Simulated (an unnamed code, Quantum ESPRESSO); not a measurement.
# BeS, zinc blende or diamond type, strained in the (001) plane: the gap on the mesh at a withheld member of a series

How the rows were computed: Quantum ESPRESSO 7.5, PBE, GBRV ultrasoft. The cubic cell is relaxed first; each member is held at its strain in the plane while the axis along [001] relaxes. pwcond (ikind = 0) gives the complex bands along [001] at three points across. Fixed occupations. The series steps biaxial strain in the plane.

| biaxial strain in the plane | gap on the mesh (eV) |
| --- | --- |
| -4 % | 2.705 |
| -3 % | 2.823 |
| -2 % | 2.937 |
| -1 % | 3.046 |
| 0 % | 3.150 |
| 1 % | 3.029 |
| 3 % | 2.816 |
| 4 % | 2.722 |

One more run was made and is withheld. What is the gap on the mesh at 2 %?

By hand: The rows at 1 % and 3 % give a slope of (2.816 − (3.029))/(3 − (1)) = −0.1065, so a straight line gives 2.922 eV. A parabola through these and the row at 0 % gives 2.918 eV.

**The withheld run.** 2.918 eV. The line misses by +0.004 and the parabola by 0.000 eV. Both misses are under 5 % of the step from the nearer row.

Caveats: Atoms keep their symmetric sites, so polar or tilted distortions are left out; semilocal gaps and decay constants are too small; no spin-orbit coupling; three points across.

Wall times in the study that this comes from, which may hold more runs than are used here (PBE, BeS, 4 atoms), all on 4 MPI ranks of Intel Xeon Platinum 8488C (Sapphire Rapids), shared host:

| program | run | k-mesh | cutoff | runs | wall time |
| --- | --- | --- | --- | --- | --- |
| Quantum ESPRESSO's pw.x | cell relaxation | 8×8×6 | 50 Ry | 9 | 36 to 93 s each |
| Quantum ESPRESSO's pw.x | SCF | 8×8×6 | 40 Ry | 9 | 8.7 to 17 s each |
| Quantum ESPRESSO's pwcond.x | complex bands | – | – | 9 | 96 s to 2.3 min each |

Each time is that of one step. Some steps read the files of earlier runs, which need not all be listed here.
